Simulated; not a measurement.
**W2NS2 MXene monolayer in a perpendicular field**

The cell holds 5 atoms: 2 S, 2 W and 1 N. Cell: a = 2.995 Å, b = 2.995 Å, c = 24.130 Å, α = 90.0°, β = 90.0°, γ = 120.0°. Vacuum lies along c.

```yaml
method: plane-wave DFT, PBE-D3(BJ), built-in PAW (and 1 further level or step)
program: unnamed code
settings_of_one_run: cutoff 420 eV, 18×18×1 k-mesh, smearing width 0.02585 eV, 1 layers, stack W2NS2 MXene monolayer
cost: 4 runs, 2.4 min in all on 2 threads of Intel Xeon Platinum 8488C (Sapphire Rapids), shared host (the runs of this entry)
notes: The program’s warnings: xc potential rough in thin density. The first relaxation ran with spin and lost its moment, and the later runs have none; other magnetic states were not tried. Spin-orbit coupling is left out, which matters for the bands of elements this heavy. The MXene’s terminations sit over the metal atoms of its far layer; the site over carbon or nitrogen, which some compounds prefer, was not run.
gap_without_field: none
work_function_upper_face: 5.02 eV
equivalent_conductor_thickness_atoms_held: 8.25 Å
```

The induced dipole equals that of a perfect conductor 8.25 Å thick, while the outer atoms lie 6.13 Å apart. There is no gap over 0.03 eV, with or without the field.

[Logs are printed without paths, hosts, clocks, repeated set-up lines and the standing remarks that a program may print on its own settings, such as how far it seeks lower states.]

[Hosts, paths, dates, database ids (printed as entryN), source tags and the programs' standing remarks are cut or masked in the printed files.]

[Maps of the electrostatic potential energy from the program leave out the sawtooth potential of an applied field or a dipole correction, so their vacuum need not be flat; planar profiles and work functions include it.]
